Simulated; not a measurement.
Entries from a set of simulations; values are calculated unless marked as measured.

## GeF2 (model cell, started as rutile): relaxing the cell for a phonon run

It takes space group P4_2/mnm (No. 136, tetragonal). Conventional cell: a = 5.239 Å, b = 5.239 Å, c = 3.549 Å, α = 90.00°, β = 90.00°, γ = 90.00°. Nearest to Ge lie 6 F at 2.25 to 2.30 Å. F has 3 Ge at 2.25 to 2.30 Å nearest. Farther neighbours and most contacts between anions are not listed.

```yaml
method: DFT PBE, scalar-relativistic, plane waves, PAW
program: unnamed code
settings_of_one_run: cutoff 420 eV, 4×4×8 k-mesh, fixed occupations
cost: 3 runs, 9.7 s in all on 8 threads of Arm Neoverse V2, shared host (the runs of this entry)
notes: The structure was built from a prototype and need not be the compound’s stable phase. The starting cell was built on a prototype and not taken from a measurement, so the phase need not exist.
space_group_after_relaxation_within_0p01_a: P4_2/mnm
lattice_constant_a: 5.239 Å
lattice_constant_b: 5.239 Å
lattice_constant_c: 3.549 Å
volume_per_atom: 16.2 Å³
gap_on_the_k_mesh: 3.00 eV
```

The largest force component left is 0.091 meV/Å and the pressure is -0.001 GPa, within the tolerances set. The cell now holds 16.23 Å³/atom. The relaxation keeps the symmetry of its start, so it says nothing on stability against lower symmetry.

[Logs are printed without paths, hosts, clocks, repeated set-up lines and the standing remarks that a program may print on its own settings, such as how far it seeks lower states.]

[Hosts, paths, dates, database ids (printed as entryN), source tags and the programs' standing remarks are cut or masked in the printed files.]
